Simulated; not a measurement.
# CN on Al(100), ontop start, 2x2 cell: photoemission fingerprints, part 3 of 4

Aim: how the adsorbate changes the work function, the valence spectrum and the core levels in CN on Al(100), ontop start, 2x2 cell.

DFT, PBE, plane-wave PAW, default files, scalar-relativistic.

So far, work function, upper face (eV): step 2 (the clean face) 4.27; step 3 (relaxation) 6.82.

## Step 4: Layer-resolved bands, DOS and potential (continued)

A(k,E), total over k along the path and E. Zero: Fermi level.

Values in eV⁻¹, 12 rows by 16 columns, each cell a mean:
```
1.75 1.72 0.77 1.63 1.94 1.37 0.66 1.05 0.76 0.92 0.67 0.58 1.09 2.36 2.45 1.98
1.25 2.41 1.85 1.60 1.73 0.75 0.20 0.58 1.25 0.81 0.61 1.12 0.73 1.67 2.71 1.07
3.20 1.91 1.43 1.87 1.49 0.67 0.73 0.82 1.16 0.68 1.14 1.17 1.46 1.07 2.02 3.33
1.58 2.18 2.33 1.73 0.36 0.14 0.20 0.15 0.88 1.10 0.77 0.94 0.61 0.35 2.31 1.91
3.47 2.13 2.04 1.26 0.52 0.16 0.13 0.20 0.85 1.10 1.10 0.24 0.35 1.37 0.72 3.45
2.86 1.81 1.29 0.71 0.49 0.67 0.56 0.64 0.47 1.17 0.78 1.42 1.65 0.68 1.56 2.36
2.20 1.49 0.72 0.46 0.78 0.56 0.62 0.52 0.71 1.32 1.15 0.87 0.56 1.58 1.41 2.50
1.20 1.27 1.09 0.85 0.84 1.14 1.11 1.15 0.91 1.08 1.86 1.61 2.31 1.66 2.51 1.15
0.18 0.94 0.57 0.67 0.23 0.12 0.21 0.14 0.21 0.76 1.46 1.12 0.77 2.09 1.39 0.10
0.06 0.69 0.68 0.40 0.77 0.56 0.25 0.37 0.73 0.34 1.08 1.97 2.11 1.59 0.16 0.06
0.05 0.24 0.86 0.66 0.32 0.44 0.63 0.55 0.34 0.67 0.78 2.09 1.49 0.19 0.06 0.05
0.10 0.11 0.79 0.79 0.66 0.46 0.56 0.52 0.57 0.67 1.09 0.26 0.19 0.09 0.10 0.10
```
Columns: k along the path (Å⁻¹) from 0 to 3.75; rows upwards: E (eV) from -7.7 to 3.49.

A(k,E), top over k along the path and E. Zero: Fermi level.

Ten even steps from '_' (0.01 eV⁻¹) to '@' (0.77 eV⁻¹), each cell a mean:
```
__......______--____....::::..::....__..__::__::________::::..::..--__
....__..____..__....________..__________....__....::::::..............
......__....________________________......__..__..__......__....::__..
__..........______..______________....__________....______....________
....__..____________......::..::..____________::____........______....
..________..________________________________..__......__________..__..
________..__....__________________________..__________..______________
____..__________..____________________________________________________
______________________________________....________________....________
____________..____........__________________....________________..____
..____________..____________..__....______..____..____..____________..
__......__..______..__..........____......________..____......________
====++****==++++++==++++======++++++++==++**++++++++++**++==++**++++==
@@@@@@####@@%%%%%%%%######%%########%%@@%%%%%%@@@@@@%%##@@@@%%%%@@@@@@
......::::..::......::::....::..::....__....::..::::::::..__....::....
______________..______________________________________________________
______________________________________________________________________
______________________________________________________________________
__________________________________________________..__________________
____________________________________....__________________..__________
________....__..____........__....::____....________....______..______
....____________..________..::....____..____..........______________..
```
Columns: k along the path (Å⁻¹) from 0 to 3.75; rows upwards: E (eV) from -7.7 to 3.49.

A(k,E), middle over k along the path and E. Zero: Fermi level.

Values in eV⁻¹, 12 rows by 16 columns, each cell a mean:
```
0.61 0.61 0.27 0.57 0.84 0.51 0.10 0.37 0.23 0.28 0.18 0.15 0.30 0.93 0.88 0.68
0.38 0.88 0.65 0.67 0.71 0.33 0.04 0.22 0.47 0.25 0.18 0.32 0.20 0.63 1.01 0.32
1.10 0.72 0.54 0.82 0.71 0.23 0.23 0.29 0.47 0.23 0.33 0.33 0.41 0.31 0.92 1.14
0.63 0.87 0.90 0.71 0.17 0.05 0.06 0.05 0.41 0.39 0.23 0.25 0.17 0.12 0.92 0.78
1.55 0.94 0.88 0.55 0.16 0.04 0.04 0.06 0.33 0.41 0.33 0.08 0.12 0.43 0.24 1.58
1.31 0.76 0.61 0.21 0.13 0.19 0.16 0.18 0.14 0.39 0.26 0.47 0.51 0.21 0.63 1.06
1.05 0.65 0.20 0.09 0.16 0.09 0.12 0.09 0.15 0.49 0.37 0.21 0.13 0.57 0.51 1.18
0.35 0.31 0.20 0.14 0.12 0.20 0.19 0.20 0.14 0.30 0.51 0.46 0.74 0.46 0.91 0.34
0.07 0.43 0.22 0.19 0.07 0.03 0.05 0.03 0.06 0.24 0.65 0.44 0.30 0.91 0.74 0.03
0.01 0.33 0.26 0.15 0.24 0.19 0.09 0.13 0.24 0.11 0.51 0.81 0.93 0.86 0.06 0.01
0.01 0.11 0.38 0.27 0.11 0.13 0.22 0.18 0.10 0.27 0.32 1.12 0.82 0.06 0.01 0.01
0.01 0.01 0.36 0.29 0.24 0.14 0.15 0.15 0.21 0.23 0.46 0.07 0.04 0.02 0.01 0.01
```
Columns: k along the path (Å⁻¹) from 0 to 3.75; rows upwards: E (eV) from -7.7 to 3.49.

A(k,E), bottom over k along the path and E. Zero: Fermi level.

Ten even steps from '0' (0.00 eV⁻¹) to '9' (1.90 eV⁻¹), each cell a mean:
```
33420015042432222102030200002565463
02340140341100001121110122331244410
11224400513100000222202011111166511
34664106142100001311100112111434033
64331261211112221132010411234202476
24212622210000000000012044321001612
13257225100000000011311022110003441
97721331200000000003101200000022139
33132431010000000013133200000320083
32242121011110011011311100123100503
63403002100001001100321023320005026
24210100120011100002231011000050142
11020100002100001121011300001411531
01310010001211111210013100134115200
00002000000012111000002045530051100
00130101000000000000111310002612000
00000100110000000001100300255120000
00013020001000000111002166512200000
00000101000111111000010111231000000
00001101100000000000110222100000000
00000120110000000000102100000000000
00000002011000000001011000000000000
```
Columns: k along the path (Å⁻¹) from 0 to 3.75; rows upwards: E (eV) from -7.7 to 3.49.

Peaks of A(k,E) at the labelled points: for each region the eleven nearest the zero at most, each over 6 % of that point's highest, less those above the energy where the solved bands run out; weight and spread sum the levels within three half widths or 0.3 eV, so near peaks share levels. Peaks of the spectral function, the first 40 of 132 rows:

| point | weight on | E (eV) | A (1/eV) | weight near the peak | rms spread of levels (eV) |
| --- | --- | --- | --- | --- | --- |
| M | total | -2.62 | 8.053 | 1.982 | 0 |
| M | total | -1.78 | 8.233 | 2.019 | 0.015 |
| M | total | -1.26 | 6.679 | 2.084 | 0.063 |
| M | total | -0.56 | 5.249 | 2.937 | 0.092 |
| M | total | -0.38 | 8.933 | 3.936 | 0.158 |
| M | total | -0.14 | 4.979 | 2.982 | 0.118 |
| M | total | 0.52 | 0.798 | 0.119 | 0.117 |
| M | total | 0.94 | 4.451 | 1.345 | 0.126 |
| M | total | 1.46 | 10.32 | 2.866 | 0.072 |
| M | total | 2.4 | 2.544 | 0.637 | 0.048 |
| M | total | 3.1 | 1.952 | 1.357 | 0.123 |
| M | top | -3.24 | 1.914 | 0.611 | 0.128 |
| M | top | -2.94 | 0.697 | 0.143 | 0 |
| M | top | -1.82 | 0.174 | 0.044 | 0.028 |
| M | top | -1.38 | 0.129 | 0.045 | 0.063 |
| M | top | -1.28 | 0.128 | 0.045 | 0.063 |
| M | top | 0.52 | 0.123 | 0.051 | 0.143 |
| M | top | 0.82 | 0.124 | 0.059 | 0.164 |
| M | top | 1.24 | 0.129 | 0.092 | 0.099 |
| M | top | 1.46 | 0.295 | 0.092 | 0.099 |
| M | top | 2.4 | 0.357 | 0.123 | 0.08 |
| M | top | 2.56 | 0.244 | 0.123 | 0.08 |
| M | middle | -2.62 | 4.562 | 1.137 | 0 |
| M | middle | -1.78 | 3.283 | 0.79 | 0.013 |
| M | middle | -1.26 | 3.57 | 1.14 | 0.064 |
| M | middle | -0.56 | 2.29 | 1.239 | 0.093 |
| M | middle | -0.38 | 3.686 | 1.636 | 0.158 |
| M | middle | -0.14 | 1.999 | 1.211 | 0.117 |
| M | middle | 0.52 | 0.276 | 0.028 | 0.026 |
| M | middle | 0.94 | 1.814 | 0.537 | 0.121 |
| M | middle | 1.46 | 3.21 | 0.909 | 0.077 |
| M | middle | 2.4 | 0.477 | 0.107 | 0.037 |
| M | middle | 3.1 | 0.76 | 0.539 | 0.123 |
| M | bottom | -2.62 | 1.537 | 0.377 | 0 |
| M | bottom | -1.78 | 3.179 | 0.791 | 0.012 |
| M | bottom | -1.26 | 1.256 | 0.362 | 0.061 |
| M | bottom | -0.56 | 1.906 | 1.034 | 0.094 |
| M | bottom | -0.38 | 3.073 | 1.442 | 0.164 |
| M | bottom | -0.14 | 1.961 | 1.083 | 0.121 |
| M | bottom | 0.94 | 1.653 | 0.474 | 0.115 |

The DOS has structure finer than the step of the table below, so its rows give means over 1 eV, whole bins alone (the curve runs from -19.0 to 3.23 eV). Peaks (eV: height): total -3.2: 14.9, -0.7: 10.4, 1.6: 13.9, 2.5: 11.8; Al 3p -1.6: 6.88, -0.7: 7.26, 1.6: 9.19, 2.5: 7.56; Al 3s -2.8: 2.76, -1.6: 2.71, 0.4: 2.90, 1.7: 3.51; N 2p -17.0: 0.780, -3.2: 4.41; C 2p -17.0: 1.10, -7.1: 0.500, -3.3: 3.04.

Table of DOS by E, zero at the Fermi level; means over each step; values in states/eV/cell:

| E (eV) | total | Al 3p | Al 3s | N 2p | C 2p | C 2s | N 2s |
| --- | --- | --- | --- | --- | --- | --- | --- |
| -18 | 1.9e-5 | 0 | 0 | 0 | 0 | 4.9e-6 | 8.6e-6 |
| -17 | 2.00 | 0.0404 | 0.0136 | 0.219 | 0.310 | 0.501 | 0.888 |
| -16 | 6.5e-5 | 0 | 0 | 7.1e-6 | 1.0e-5 | 1.6e-5 | 2.9e-5 |
| -15 | 0 | 0 | 0 | 0 | 0 | 0 | 0 |
| -14 | 0 | 0 | 0 | 0 | 0 | 0 | 0 |
| -13 | 0 | 0 | 0 | 0 | 0 | 0 | 0 |
| -12 | 0 | 0 | 0 | 0 | 0 | 0 | 0 |
| -11 | 0.457 | 0.122 | 0.333 | 1.6e-5 | 0.00117 | 5.6e-4 | 4.5e-5 |
| -10 | 2.05 | 0.992 | 1.04 | 1.8e-4 | 0.0118 | 0.00511 | 9.3e-4 |
| -9 | 2.92 | 1.69 | 1.15 | 0.00112 | 0.0419 | 0.0204 | 0.00476 |
| -8 | 4.42 | 2.53 | 1.50 | 0.0112 | 0.209 | 0.126 | 0.0326 |
| -7 | 5.13 | 2.97 | 1.55 | 0.0314 | 0.279 | 0.218 | 0.0604 |
| -6 | 5.62 | 3.54 | 1.82 | 0.0263 | 0.0831 | 0.0887 | 0.0293 |
| -5 | 6.17 | 3.96 | 1.96 | 0.0484 | 0.0597 | 0.0591 | 0.0309 |
| -4 | 7.40 | 4.31 | 2.09 | 0.428 | 0.387 | 0.0272 | 0.0631 |
| -3 | 11.8 | 4.87 | 2.41 | 2.43 | 1.51 | 0.0223 | 0.391 |
| -2 | 8.14 | 5.45 | 2.18 | 0.208 | 0.0902 | 0.0242 | 0.0193 |
| -1 | 8.81 | 6.01 | 2.35 | 0.116 | 0.0297 | 0.0308 | 0.00402 |
| 0 | 8.65 | 5.80 | 2.32 | 0.0836 | 0.0178 | 0.0349 | 0.00172 |
| 1 | 8.90 | 5.89 | 2.27 | 0.0980 | 0.0226 | 0.0325 | 8.1e-4 |
| 2 | 10.6 | 6.75 | 2.64 | 0.131 | 0.0520 | 0.0314 | 0.00112 |

This run's widths, added to any smearing of the DOS itself: Gaussian 0.45 eV, Lorentzian 0.1 eV plus 0.03 an eV of depth. Intensity against binding energy, zero at the Fermi level; values in % of the maximum within 13 eV:

```csv
binding energy (eV),60 eV,1486.7 eV,5950 eV,8047.8 eV
-1,0.416,1.60,1.77,1.79
0,5.60,35.9,40.3,40.9
1,12.0,72.0,80.8,81.9
2,14.7,65.5,73.2,74.3
3,84.1,99.0,99.8,99.8
4,22.4,69.1,77.3,78.3
5,10.1,62.1,70.3,71.4
6,9.06,56.0,63.0,63.9
7,13.3,56.3,60.4,60.9
8,9.32,48.6,54.2,54.9
9,4.32,34.9,40.9,41.7
10,2.49,26.8,32.7,33.4
11,0.854,9.42,11.6,11.9
12,0.351,1.87,2.10,2.12
13,0.343,1.24,1.25,1.24
14,0.469,1.28,1.13,1.10
15,0.920,2.09,1.60,1.52
16,3.59,7.41,5.16,4.79
17,26.7,54.0,36.7,33.9
18,3.50,7.18,4.95,4.59
```

Maxima picked by a test of local sharpness, so broad peaks and shoulders can be missing; peaks within 0.45 eV of a curve's cut are left out. Valence peaks, by row:

| photon energy (eV) | binding energy (eV) | height (% of the maximum within 13 eV) | main shell | its share (%) |
| --- | --- | --- | --- | --- |
| 60 | 17 | 26.94 | N 2s | 48.85 |
| 60 | 7.15 | 13.76 | C 2s | 26.67 |
| 60 | 3.2 | 100 | N 2p | 62.67 |
| 1487 | 17 | 54.53 | N 2s | 75.13 |
| 1487 | 7.15 | 57.98 | Al 3s | 71.76 |
| 1487 | 5.05 | 62.16 | Al 3s | 81.29 |
| 1487 | 3.1 | 100 | Al 3s | 60.42 |
| 1487 | 1.5 | 74.34 | Al 3s | 82.85 |
| 1487 | 0.75 | 73.77 | Al 3s | 81.5 |
| 5950 | 17 | 37.08 | N 2s | 76.71 |
| 5950 | 8.05 | 54.36 | Al 3s | 91.27 |
| 5950 | 7.2 | 62.32 | Al 3s | 86.83 |
| 5950 | 5.05 | 70.48 | Al 3s | 93.57 |
| 5950 | 3 | 100 | Al 3s | 79.94 |
| 5950 | 1.5 | 83.86 | Al 3s | 95.38 |
| 5950 | 0.75 | 82.18 | Al 3s | 95.11 |
| 8048 | 17 | 34.21 | N 2s | 76.83 |
| 8048 | 8.05 | 55 | Al 3s | 92.52 |
| 8048 | 7.2 | 62.77 | Al 3s | 88.47 |
| 8048 | 5.05 | 71.51 | Al 3s | 94.71 |
| 8048 | 3 | 100 | Al 3s | 82.07 |
| 8048 | 1.5 | 85.11 | Al 3s | 96.46 |
| 8048 | 0.75 | 83.32 | Al 3s | 96.3 |

The planar mean, electrostatic potential oscillates, so the rows of the table below give means over windows of 2.04 Å about each position, cut where the curve ends. Its maxima inside the range that stand out by 2 % of the span (Å: eV): 8.4: -2.19, 10.5: -2.14, 12.5: -2.10, 14.6: -2.16, 17.0: 2.13, 18.1: 4.12, 24.8: 6.82. Its minima: 7.6: -5.90, 9.5: -6.09, 11.5: -6.04, 13.5: -6.12, 15.6: -5.99, 17.3: 1.76, 18.6: 3.42.

From the Fermi level. The planar mean, electrostatic potential by z; means over each step:

| z (Å) | planar mean, electrostatic potential (eV) |
| --- | --- |
| 1.02 | 4.70 |
| 3.06 | 4.31 |
| 5.10 | 4.01 |
| 7.14 | -3.32 |
| 9.18 | -4.66 |
| 11.22 | -4.62 |
| 13.26 | -4.66 |
| 15.30 | -4.49 |
| 17.34 | 2.10 |
| 19.38 | 5.53 |
| 21.42 | 6.82 |
| 23.46 | 6.82 |
| 25.50 | 6.39 |

The intensity has structure finer than the step of the table below, so its rows give means over 1 eV, whole bins alone (the curve runs from -19.0 to 1.43 eV). Peaks (eV: height): N K -3.2: 98.9; N K, E along x -3.3: 97.4; N K, E along y -3.3: 97.4; N K, E along z -17.0: 18.8, -3.1: 118; C K -17.0: 12.9, -3.3: 99.5.

Shapes are the site's partial DOS without matrix elements, which overweights lines from ligand s bands. The intensity by emission energy less the core level's binding energy, zero at the Fermi level; means over each step; 7 of 13 lines; values in % of the unpolarised maximum:

```csv
emission energy less the core level's binding energy (eV),N K,"N K, E along x","N K, E along y","N K, E along z",C K,"C K, E along x","C K, E along y"
-18,0.875,0.0153,0.0151,2.60,1.68,0.0185,0.0179
-17,4.45,0.0188,0.0173,13.3,9.02,0.0240,0.0207
-16,0.900,0.0204,0.0201,2.66,1.73,0.0247,0.0241
-15,0.215,0.0238,0.0237,0.597,0.404,0.0286,0.0285
-14,0.113,0.0283,0.0283,0.283,0.213,0.0343,0.0342
-13,0.0848,0.0344,0.0344,0.186,0.167,0.0419,0.0418
-12,0.0790,0.0428,0.0428,0.151,0.175,0.0525,0.0525
-11,0.0864,0.0547,0.0547,0.150,0.288,0.0691,0.0691
-10,0.112,0.0730,0.0730,0.190,0.852,0.101,0.101
-9,0.194,0.102,0.102,0.376,2.65,0.156,0.156
-8,0.539,0.155,0.155,1.31,8.69,0.262,0.262
-7,1.14,0.267,0.267,2.89,11.3,0.506,0.505
-6,1.33,0.568,0.567,2.85,4.64,1.14,1.14
-5,2.74,1.81,1.81,4.59,4.00,3.48,3.48
-4,19.2,20.1,20.1,17.4,22.1,32.1,32.1
-3,66.1,59.3,59.3,79.7,58.7,80.7,80.7
-2,9.61,9.20,9.20,10.4,6.25,6.74,6.74
-1,4.39,5.31,5.31,2.54,1.96,1.43,1.43
0,1.80,2.20,2.20,0.834,0.678,0.409,0.409
```

Sums over each group's atoms; left-over states aren't shared out by site. Site centres, by row:

```csv
group,element,shell,occupied states,centre of occupied part (eV),centre up to the window's top (eV)
adsorbate,N,2s,1.525,-11.57,-11.54
adsorbate,N,2p,3.564,-3.988,-3.377
adsorbate,C,2s,1.138,-10.88,-9.831
adsorbate,C,2p,3.023,-5.521,-5.098
layer 1,Al,3s,4.075,-4.534,-2.993
layer 1,Al,3p,7.373,-3.675,-1.544
layer 2,Al,3s,3.656,-4.918,-2.71
layer 2,Al,3p,8.14,-4.397,-2.542
layer 3,Al,3s,3.77,-4.693,-2.783
layer 3,Al,3p,8.104,-4.303,-2.525
other layers,Al,3s,7.976,-4.574,-2.777
other layers,Al,3p,15.65,-3.862,-1.85
```

The spectra weight each projected shell by its atomic cross section (Dirac–Hartree–Slater) and angular factor, for linear light with the analyser at 10° from the polarisation. Broadening, on top of any smearing of the DOS itself: a Gaussian of 0.45 eV and a Lorentzian of 0.1 eV plus 0.03 times the binding energy (full widths), Fermi edge at 300 K. Each atom is damped by exp[−depth/(λ cos θ)], θ = 0° from the normal, λ from the universal curve. Curves are cut 10 eV under the photon energy, above any shell that the free atom's threshold puts out of reach, or at the lower edge of the window: 19 eV at 60 eV, 19 eV at 1486.7 eV, 19 eV at 5950 eV and 19 eV at 8047.8 eV. Dipole terms alone, which is rough above 3 keV; no background, satellites or final-state effects.

Share of each shell in the spectrum's area (%), by photon energy:

```
shell  60 eV  1486.7 eV  5950 eV  8047.8 eV
 N 2s   12.8       12.5      8.1        7.4
 N 2p   36.3        0.7      0.1        0.1
 C 2s    8.6        5.1      3.0        2.7
 C 2p   16.6        0.2      0.0        0.0
Al 3s   11.5       71.0     86.3       88.0
Al 3p   14.2       10.6      2.5        1.8
```

Regions along c: top from 16.6 to 22.7 Å, middle from 11.0 to 15.2 Å, bottom from 3.5 to 9.7 Å. The top region begins above the slab's first layer, so it holds the added atoms alone, and the space between regions isn't listed.

States with weight above 0.08 nearest the zero at M of the zone, within the window kept, -8.0 to 3.5 eV (levels that the program groups as degenerate share a row):

```csv
E (eV),"weight, total","weight, top","weight, middle","weight, bottom"
-1.39,0.67,0.02,0.37,0.11
-1.26,0.42,0.02,0.16,0.12
-1.25,1.00,0.00,0.60,0.14
-0.58,0.95,0.00,0.42,0.36
-0.38,0.99,0.01,0.41,0.34
-0.38,0.99,0.01,0.41,0.34
-0.13,1.00,0.01,0.40,0.41
0.52,0.09,0.03,0.03,0.02
0.94,1.00,0.01,0.42,0.38
1.23,0.32,0.02,0.12,0.09
```

States with weight above 0.08 nearest the zero at Γ of the zone, within the window kept, -8.0 to 3.5 eV (levels that the program groups as degenerate share a row):

```
E (eV)  weight, total  weight, top  weight, middle  weight, bottom
 -3.24           0.16         0.16            0.00            0.00
 -2.94           0.32         0.17            0.04            0.08
 -2.13           0.49         0.06            0.13            0.19
 -1.39           0.16         0.01            0.05            0.05
 -1.26           0.23         0.02            0.07            0.07
  0.52           0.21         0.03            0.07            0.07
  1.23           0.59         0.07            0.19            0.23
  1.44           0.10         0.01            0.03            0.04
  2.40           0.10         0.01            0.02            0.05
  3.09           0.55         0.08            0.09            0.28
```

States with weight above 0.08 nearest the zero at X of the zone, within the window kept, -8.0 to 3.5 eV (levels that the program groups as degenerate share a row):

```csv
E (eV),"weight, total","weight, top","weight, middle","weight, bottom"
-2.21,0.50,0.02,0.14,0.15
-2.13,0.25,0.01,0.08,0.08
-1.84,0.92,0.02,0.30,0.25
-1.39,0.09,0.01,0.04,0.03
-1.26,0.17,0.03,0.07,0.05
0.07,0.50,0.04,0.14,0.21
0.52,0.35,0.01,0.08,0.19
0.81,0.97,0.06,0.29,0.40
1.44,0.16,0.02,0.04,0.07
1.81,0.50,0.06,0.14,0.18
```

The largest force component on a free atom is 0.065 eV/Å, so the geometry isn't quite at rest for these settings. At the Fermi level the DOS is 8.76 states/eV a cell, and on the broadened curves Al 3p holds 67 % of the total there.

Cost of the run (SCF, states at listed k-points, fields at the nuclei and DOS, PBE, Al20CN, 22 atoms, k-mesh 8×8×1, cutoff 420 eV): 2.1 min of wall time on 4 threads of Arm Neoverse V1, shared host.

(Continued in part 4 of 4.)

[Logs are printed without paths, hosts, clocks, repeated set-up lines and the standing remarks that a program may print on its own settings, such as how far it seeks lower states.]

[Hosts, paths, dates, database ids (printed as entryN), source tags and the programs' standing remarks are cut or masked in the printed files.]

[Maps of the electrostatic potential energy from the program leave out the sawtooth potential of an applied field or a dipole correction, so their vacuum need not be flat; work functions include it.]
